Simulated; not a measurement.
Records of electronic-structure calculations.

**How much does Ni in Cu(111), 2x2 scatter?**

The cell holds 44 atoms: 43 Cu and 1 Ni. Cell: a = 5.112 Å, b = 5.112 Å, c = 23.005 Å, α = 86.8°, β = 93.2°, γ = 120.0°. It derives from Cu. Regions: lead, 24 atoms (24 Cu); scattering region, 20 atoms (19 Cu and 1 Ni). The structure is stacked along c, and the current runs across the ab planes.

```
method                                                            : plane-wave DFT, PBE, PAW files, collinear spin; relaxation with the lead's layers held; PAW set soft_1 (and 2 further levels or steps)
program                                                           : unnamed code
settings of one run                                               : cutoff 420 eV, 5×5×1 k-mesh, Fermi-Dirac occupations, smearing width 0.1 eV, face Cu(111), defect Ni, site substitutional, lateral cell 2x2, PAW set soft 1, starting moments on Ni, summing to 1 μB
cost                                                              : 3 runs, 44 min in all on 4 threads of Arm Neoverse V1, shared host (the runs of this entry)
notes                                                             : The program’s warnings: seeded moment not kept. One magnetic start was tried, and the two spins conduct in parallel without mixing.
share of channels that pass, rigid                                : 0.942
area resistance, rigid                                            : 0.0572 fΩ m²
resistivity per at.% from the area resistance, times 3/4, rigid   : 0.823 µΩ cm
share of channels that pass, relaxed                              : 0.928
area resistance, relaxed                                          : 0.0702 fΩ m²
resistivity per at.% from the area resistance, times 3/4, relaxed : 1.01 µΩ cm
```

The plane of defects adds 0.070 fΩ m². Scaled to one atomic per cent that is 1.3 µΩ cm as it stands and 1.0 with the factor 3/4 for isotropic scattering on a spherical Fermi surface. These are rough estimates of the dilute value, not bounds. One Ni in each 2x2 cell reflects 7.2 % of the lead's channels.

[Logs are printed without paths, hosts, clocks, repeated set-up lines and the standing remarks that a program may print on its own settings, such as how far it seeks lower states.]

[Hosts, paths, dates, database ids (printed as entryN), source tags and the programs' standing remarks are cut or masked in the printed files.]
